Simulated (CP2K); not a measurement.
## NEXAFS of sulfuryl fluoride from linear-response TDDFT

Wanted: line positions and strengths at the S L₂,₃ and F K edges of sulfuryl fluoride.

Calculated with CP2K 2026.2; linear-response TDDFT with core-valence separation, all-electron GAPW.

## Step 1: Starting point

Bond lengths: O1–S2 1.447 Å, S2–O3 1.447 Å, S2–F4 1.589 Å, S2–F5 1.589 Å. Angles: O1–S2–O3 123.4°, O1–S2–F4 106.5°, O1–S2–F5 106.5°, O3–S2–F4 106.5°, O3–S2–F5 106.5°, F4–S2–F5 106.3°.

## Step 2: Relaxing the start structure

The start structure is a rough guess, built from the bonding pattern.

Input file run.inp:

```
&GLOBAL
  PROJECT mol
  RUN_TYPE GEO_OPT
  PRINT_LEVEL LOW
  PREFERRED_DIAG_LIBRARY SCALAPACK
&END GLOBAL
&MOTION
  &GEO_OPT
    OPTIMIZER BFGS
    MAX_ITER 60
    MAX_FORCE 6.0E-4
    MAX_DR 6.0E-3
    RMS_DR 3.0E-3
  &END GEO_OPT
&END MOTION
&FORCE_EVAL
  &DFT
    BASIS_SET_FILE_NAME BASIS_MOLOPT_UZH
    POTENTIAL_FILE_NAME POTENTIAL_UZH
    CHARGE 0
    &MGRID
      CUTOFF 320
      REL_CUTOFF 40
    &END MGRID
    &SCF
      EPS_SCF 1.0E-6
      MAX_SCF 60
    &END SCF
    &XC
      &XC_FUNCTIONAL PBE
      &END XC_FUNCTIONAL
    &END XC
  &END DFT
  &SUBSYS
    &CELL
      ABC 10 10 10
      PERIODIC XYZ
    &END CELL
    &TOPOLOGY
      &CENTER_COORDINATES
      &END CENTER_COORDINATES
    &END TOPOLOGY
    &COORD
      O    -0.228900   -1.082700   -1.013000
      S    -0.039000   -0.095800    0.027500
      O    -0.348100   -0.336300    1.420000
      F    -0.875200    1.184300   -0.406200
      F     1.491100    0.330500   -0.028300
    &END COORD
    &KIND O
      BASIS_SET TZV2P-MOLOPT-PBE-GTH-q6
      POTENTIAL GTH-PBE-q6
    &END KIND
    &KIND S
      BASIS_SET TZV2P-MOLOPT-PBE-GTH-q6
      POTENTIAL GTH-PBE-q6
    &END KIND
    &KIND F
      BASIS_SET TZV2P-MOLOPT-PBE-GTH-q7
      POTENTIAL GTH-PBE-q7
    &END KIND
  &END SUBSYS
&END FORCE_EVAL
```

Command:

```bash
$ OMP_NUM_THREADS=2 cp2k.psmp -i run.inp -o run.out
```

Numbers of over 12 decimals in the logs are rounded to 6 here.

The program printed:

```text
 [... set-up and first SCF ...]
    15 DIIS/Diag.  0.63E-06    0.4     0.00000075       -90.7391428477 -6.86E-12
  *** SCF run converged in    15 steps ***
  Electronic density on regular grids:        -32.0000007736       -0.0000007736
  Core density on regular grids:               31.9999999989       -0.0000000011
  Total charge density on r-space grids:       -0.0000007747
  Total charge density g-space grids:          -0.0000007747
  Overlap energy of the core charge distribution:               4.96964e-07
[...]
Total charge density on r-space grids:       -0.0000027576
  Total charge density g-space grids:          -0.0000027576
  Overlap energy of the core charge distribution:               8.7847e-07
  Self energy of the core charge distribution:               -235.962829
  Core Hamiltonian energy:                                     65.567417
  Hartree energy:                                              98.350374
  Exchange-correlation energy:                                -18.702175
  Total energy:                                               -90.747212
 ENERGY| Total FORCE_EVAL ( QS ) energy [hartree]            -90.747212
```

It took 76 s on 2 threads of Arm Neoverse V1, shared host; peak memory 0.57 GiB.

The optimisation converged. Bond lengths (Å): O1–S2 1.421, S2–O3 1.423, S2–F4 1.576, S2–F5 1.570.

## Step 3: S L₂,₃ edge, PBEh(45%), aug-cc-pVTZ

One atom of each bonding pattern is excited: S2 (bonded to 2 F and 2 O).

Input file run.inp:

```
&GLOBAL
  PROJECT mol
  RUN_TYPE ENERGY
  PRINT_LEVEL LOW
  PREFERRED_DIAG_LIBRARY SCALAPACK
&END GLOBAL
&FORCE_EVAL
  &DFT
    BASIS_SET_FILE_NAME EMSL_BASIS_SETS
    POTENTIAL_FILE_NAME POTENTIAL
    AUTO_BASIS RI_XAS MEDIUM
    CHARGE 0
    &MGRID
      CUTOFF 300
      REL_CUTOFF 50
      NGRIDS 5
    &END MGRID
    &QS
      METHOD GAPW
    &END QS
    &POISSON
      PERIODIC NONE
      PSOLVER WAVELET
    &END POISSON
    &SCF
      SCF_GUESS ATOMIC
      EPS_SCF 1.0E-07
      MAX_SCF 60
    &END SCF
    &RELATIVISTIC
      METHOD ZORA
      ZORA_TYPE MP
      TRANSFORMATION ATOM
    &END RELATIVISTIC
    &XC
      &XC_FUNCTIONAL
        &HYB_GGA_XC_PBEH
          _BETA 0.45
        &END HYB_GGA_XC_PBEH
      &END XC_FUNCTIONAL
      &HF
        FRACTION 0.45
        &MEMORY
          MAX_MEMORY 3000
        &END MEMORY
      &END HF
    &END XC
    &XAS_TDP
      &DONOR_STATES
        DEFINE_EXCITED BY_INDEX
        ATOM_LIST 2
        STATE_TYPES 2p
        N_SEARCH 9
        LOCALIZE
      &END DONOR_STATES
      TAMM_DANCOFF T
      N_EXCITED 16
      EXCITATIONS RCS_SINGLET
      EXCITATIONS RCS_TRIPLET
      SOC
      GRID S 150 200
      &KERNEL
        RI_REGION 3
        &XC_FUNCTIONAL
          &HYB_GGA_XC_PBEH
            _BETA 0.45
          &END HYB_GGA_XC_PBEH
        &END XC_FUNCTIONAL
        &EXACT_EXCHANGE
          FRACTION 0.45
        &END EXACT_EXCHANGE
      &END KERNEL
    &END XAS_TDP
    &LOCALIZE
    &END LOCALIZE
  &END DFT
  &SUBSYS
    &CELL
      ABC 11 11 11
      PERIODIC NONE
    &END CELL
    &TOPOLOGY
      &CENTER_COORDINATES
      &END CENTER_COORDINATES
    &END TOPOLOGY
    &COORD
      O    -0.233557   -1.107589   -0.982988
      S    -0.057993   -0.143995    0.046051
      O    -0.323162   -0.358264    1.427543
      F    -0.782573    1.182343   -0.399191
      F     1.397284    0.427505   -0.091415
    &END COORD
    &KIND O
      BASIS_SET aug-cc-pVTZ
      POTENTIAL ALL
    &END KIND
    &KIND S
      BASIS_SET aug-cc-pVTZ
      POTENTIAL ALL
    &END KIND
    &KIND F
      BASIS_SET aug-cc-pVTZ
      POTENTIAL ALL
    &END KIND
  &END SUBSYS
&END FORCE_EVAL
```

The program printed:

```text
[banner, memory and clock lines left out]
 [... set-up lines ...]
 [... banner ...]
 TOTAL NUMBERS AND MAXIMUM NUMBERS
  Total number of            - Atomic kinds:                                   3
                             - Atoms:                                          5
                             - Shell sets:                                    65
                             - Shells:                                        72
                             - Primitive Cartesian functions:                119
                             - Cartesian basis functions:                    279
                             - Spherical basis functions:                    234
  Maximum angular momentum of the orbital basis functions:                     3
 SCF PARAMETERS         Density guess:                                    ATOMIC
                        max_scf:                                              60
                        max_scf_history:                                       0
                        max_diis:                                              4
                        eps_scf:                                        1.00E-07
                        eps_scf_history:                                0.00E+00
                        eps_diis:                                       1.00E-01
                        eps_eigval:                                     1.00E-05
                        level_shift [a.u.]:                             0.000000
                        Mixing method:                           DIRECT_P_MIXING
                        No outer SCF
 Extrapolation method: initial_guess
 Number of electrons:                                                         50
 Number of occupied orbitals:                                                 25
 Number of molecular orbitals:                                                25
 Number of orbital functions:                                                234
 Number of independent orbital functions:                                    234
 SCF WAVEFUNCTION OPTIMIZATION
  Step     Update method      Time    Convergence         Total energy    Change
     1 P_Mix/Diag. 0.40E+00   31.0     0.50133681      -751.2034973956 -7.51E+02
     2 P_Mix/Diag. 0.40E+00    2.8     0.30548451      -750.5580916696  6.45E-01
     3 P_Mix/Diag. 0.40E+00    2.7     0.17886449      -750.2369845091  3.21E-01
     4 P_Mix/Diag. 0.40E+00    2.7     0.10440301      -750.0709882441  1.66E-01
     5 P_Mix/Diag. 0.40E+00    2.7     0.06106398      -749.9812987192  8.97E-02
     6 DIIS/Diag.  0.33E-02    2.7     0.03956539      -749.9311584611  5.01E-02
     7 DIIS/Diag.  0.56E-03    2.8     0.00041425      -749.8614095079  6.97E-02
     8 DIIS/Diag.  0.20E-03    2.8     0.00024859      -749.8614105077 -1.00E-06
     9 DIIS/Diag.  0.21E-03    2.8     0.00015605      -749.8614106240 -1.16E-07
    10 DIIS/Diag.  0.87E-04    2.8     0.00005165      -749.8614106645 -4.06E-08
    11 DIIS/Diag.  0.12E-04    2.8     0.00000228      -749.8614106754 -1.09E-08
    12 DIIS/Diag.  0.56E-05    2.7     0.00000115      -749.8614106755 -7.98E-11
    13 DIIS/Diag.  0.25E-05    2.7     0.00000035      -749.8614106755 -1.52E-11
    14 DIIS/Diag.  0.14E-05    2.8     0.00000021      -749.8614106755 -3.75E-12
    15 DIIS/Diag.  0.53E-06    2.7     0.00000011      -749.8614106755 -3.41E-13
    16 DIIS/Diag.  0.15E-06    2.7     0.00000002      -749.8614106755 -1.36E-12
  *** SCF run converged in    16 steps ***
  Electronic density on regular grids:        -33.0622342051       16.9377657949
  Core density on regular grids:               50.0000000000        0.0000000000
  Hard and soft densities (Lebedev):         -146.6345500590     -129.6967842814
  Total Rho_soft + Rho1_hard - Rho1_soft      -49.9999999828
  Total charge density (r-space):               0.0000000172
  Total Rho_soft + Rho0_soft (g-space):        -0.0000003857
  Overlap energy of the core charge distribution:               3.44023e-06
  Self energy of the core charge distribution:               -526.890512
  Core Hamiltonian energy:                                   -252.236638
  Hartree energy:                                              80.799823
  Exchange-correlation energy:                                -11.193777
  Hartree-Fock Exchange energy:                               -27.792887
  GAPW| Exc from hard and soft atomic rho1:                   -24.548551
  GAPW| local Eh = 1 center integrals:                         12.001128
  Total energy:                                              -749.861411
  !===========================================================================!
  !                              XAS TDP                                      !
  !    Starting TDDFPT driven X-rays absorption spectroscopy calculations     !
  !===========================================================================!
  # Create and initialize the XAS_TDP environment
 LOCALIZE| The spread relative to a set of orbitals is computed
 LOCALIZE| Orbitals to be localized: Those with index between          1 and        9
 LOCALIZE| Spread defined by the Berry phase operator
 LOCALIZE| Optimal unitary transformation generated by Jacobi algorithm
  XAS_TDP| Reference calculation: Restricted Closed-Shell Kohn-Sham
  XAS_TDP| Tamm-Dancoff Approximation (TDA): On
  XAS_TDP| Transition Dipole Representation: VELOCITY
  XAS_TDP| EPS_PGF_XAS: 1.0E-05 (= EPS_PGF_ORB)
  XAS_TDP| EPS_FILTER: 1.0E-10
  XAS_TDP| Radial Grid(s) Info: Kind,  na,  nr
                                   S, 150, 200
  XAS_TDP| RI Region's Radius:  3.00 Ang
  XAS_TDP| XC Kernel Functional(s) used for the kernel:
 [... set-up lines ...]
  XAS_TDP| Exact Exchange Kernel: Yes
  EXACT_EXCHANGE| Scale: 0.450
  EXACT_EXCHANGE| Potential : Coulomb
  EXACT_EXCHANGE| EPS_SCREENING: 1.0E-08
  XAS_TDP| Overlap matrix occupation:  1.00
  # Localizing core orbitals for better identification
    Spread Functional     sum_in -w_i ln(|z_in|^2)    sum_in w_i(1-|z_in|^2)
                          sum_in w_i(1-|z_in|^2)/n
    Initial Spread (Berry) :                 1.2060313870        1.2015094552
                                             0.1335010506
    Localization by iterative Jacobi rotation
    Localization  for spin   1 converged in    447 iterations
    Spread Functional     sum_in -w_i ln(|z_in|^2)    sum_in w_i(1-|z_in|^2)
                          sum_in w_i(1-|z_in|^2)/n
    Total Spread (Berry) :                   0.9957863434        0.9932412353
                                             0.1103601373
  # Diagonalize localized MOs wrt the KS matrix in the subspace of each excited
    atom for better donor state identification.
  # Assign the relevant subset of the    9  lowest energy MOs to excited atoms
                    Associated    Associated        Distance to   MO spread (Ang^2)
  Spin  MO index    atom index     atom kind    MO center (Ang)   -w_i ln(|z_ij|^2)
     1         1             2             S          1.630E-06           3.559E-03
     1         6             2             S          2.093E-03           7.573E-02
     1         7             2             S          2.592E-04           6.805E-02
     1         8             2             S          1.822E-03           6.816E-02
     1         9             2             S          1.977E-04           6.835E-02
  # Integrating the xc kernel on the atomic grids ...
      Excited atom, natoms in RI_REGION:
                 2                    5
  # Computing the RI 3-center Coulomb integrals ...
  # Computing the RI 3-center Exchange integrals for batch    1(/   1) of 1 atoms of kind: S
  # Start of calculations for donor state of type 2p for atom   2 of kind S
    The following localized MO(s) have been associated with the donor state(s)
    based on the overlap with the components of a minimal STO basis:
                                             Spin   MO index     overlap(sum)
                                                1          7          1.52225
                                                1          8          1.39177
                                                1          9          1.30616
    The next best overlap for spin 1 is 0.01121 for MO with index    6
    Mulliken population analysis retricted to the associated MO(s) yields:
                                                  Spin  MO index     charge
                                                     1         7      1.012
                                                     1         8      1.018
                                                     1         9      1.025
    Calculations done:
    First singlet XAS excitation energy (eV):                169.356724
    First triplet XAS excitation energy (eV):                168.751030
    First SOC XAS excitation energy (eV):                    168.376239
  !===========================================================================!
  !     End of TDDFPT driven X-rays absorption spectroscopy calculations      !
  !===========================================================================!
 ENERGY| Total FORCE_EVAL ( QS ) energy [hartree]           -749.861411
```

Run time: 89 s. Hardware: 2 threads; peak memory 3 GiB.

234 basis functions. The leading line of an atom is its first one with 35 % of the strongest within 2.5 eV of its lowest line over the strength cut. The first lines with a strength over 0.0003, states within 0.01 eV together:

```csv
atom,energy (eV),states,"strength, one atom"
S2 (bonded to 2 F and 2 O),168.49,1,0.0003
,168.81,2,0.0093
,168.91,1,0.0060
,168.97,2,0.0008
,169.07,2,0.0006
,169.29,1,0.0006
,169.58,1,0.0008
```

Broadened with Gaussians of full width 0.5 eV, alike atoms added (oscillator strength per eV; rows of zeros left out):

```csv
E (eV),sum
168.25,0.001
168.50,0.009
168.75,0.027
169.00,0.025
169.25,0.009
169.50,0.006
169.75,0.028
170.00,0.057
170.25,0.034
170.50,0.010
170.75,0.010
171.00,0.008
171.25,0.002
171.50,0.003
171.75,0.013
172.00,0.021
172.25,0.012
172.50,0.006
172.75,0.003
173.00,0.003
173.25,0.008
173.50,0.012
173.75,0.010
174.00,0.015
174.25,0.015
174.50,0.012
174.75,0.010
175.00,0.016
175.25,0.019
175.50,0.007
175.75,0.002
176.00,0.003
176.25,0.003
176.50,0.004
176.75,0.005
177.00,0.003
177.25,0.001
177.50,0.003
177.75,0.006
178.00,0.004
178.25,0.001
178.50,0.001
178.75,0.002
179.00,0.002
179.25,0.001
179.50,0.001
```

## Step 4: GW2X correction, S L₂,₃ edge

Changed: GW2X switched on. The orbitals of the earlier run with this functional and basis are copied in, so most of the SCF is skipped.

Edit run.inp of step 3 so:

```diff
@@ -25,3 +25,3 @@
     &SCF
-      SCF_GUESS ATOMIC
+      SCF_GUESS RESTART
       EPS_SCF 1.0E-07
@@ -72,2 +72,4 @@
       &END KERNEL
+      &GW2X
+      &END GW2X
     &END XAS_TDP
```

The program printed:

```text
 [... SCF ...]
 Total energy:                                              -749.861411
 [...]
  # Start of calculations for donor state of type 2p for atom   2 of kind S
    The following localized MO(s) have been associated with the donor state(s)
    based on the overlap with the components of a minimal STO basis:
                                             Spin   MO index     overlap(sum)
                                                1          7          1.52225
                                                1          8          1.39177
                                                1          9          1.30616
    The next best overlap for spin 1 is 0.01121 for MO with index    6
    Mulliken population analysis retricted to the associated MO(s) yields:
                                                  Spin  MO index     charge
                                                     1         7      1.012
                                                     1         8      1.018
                                                     1         9      1.025
    - GW2X correction for donor MO with spin  1 and MO index    7:
                             iteration                convergence (eV)
                                     1                       10.317803
                                     2                        0.503049
                                     3                        0.122160
                                     4                        0.089977
[...]
Final GW2X shift for this donor MO (eV):   2.197641
    - GW2X correction for donor MO with spin  1 and MO index    8:
                             iteration                convergence (eV)
[...]
Final GW2X shift for this donor MO (eV):   2.201935
    - GW2X correction for donor MO with spin  1 and MO index    9:
                             iteration                convergence (eV)
[...]
4                        0.045653
                                     5                        0.008683
      Final GW2X shift for this donor MO (eV):   2.105701
    Calculations done:
    First singlet XAS excitation energy (eV):                171.462443
    First triplet XAS excitation energy (eV):                170.856969
    First SOC XAS excitation energy (eV):                    170.520817
    Ionization potentials for XPS (GW2X + SOC):              178.604229
                                                             177.480804
                                                             177.301531
  !===========================================================================!
  !     End of TDDFPT driven X-rays absorption spectroscopy calculations      !
  !===========================================================================!
 ENERGY| Total FORCE_EVAL ( QS ) energy [hartree]           -748.088166
```

The job ended after 52 s (2 threads; peak memory 3.4 GiB; 92 s of CPU time).

The closing ENERGY line (-748.088 Ha) differs from the SCF total energy (-749.861 Ha); it is printed after the GW2X step and isn't used here.

The lowest line over the strength cut lies at 170.61 eV, against 168.49 eV (PBEh(45%), aug-cc-pVTZ).

Core ionisation energies at this level: S2 177.30/177.48/178.60 eV; the 2p½ level lies 1.21 eV above the 2p3/2 pair.

[end of part 1 of 3]

[Banner, clock and machine lines of the logs are left out without a mark of their own.]

[Logs are printed without paths, hosts, clocks, repeated set-up lines and the standing remarks that a program may print on its own settings, such as how far it seeks lower states.]

[Hosts, paths, dates, database ids (printed as entryN), source tags and the programs' standing remarks are cut or masked in the printed files.]
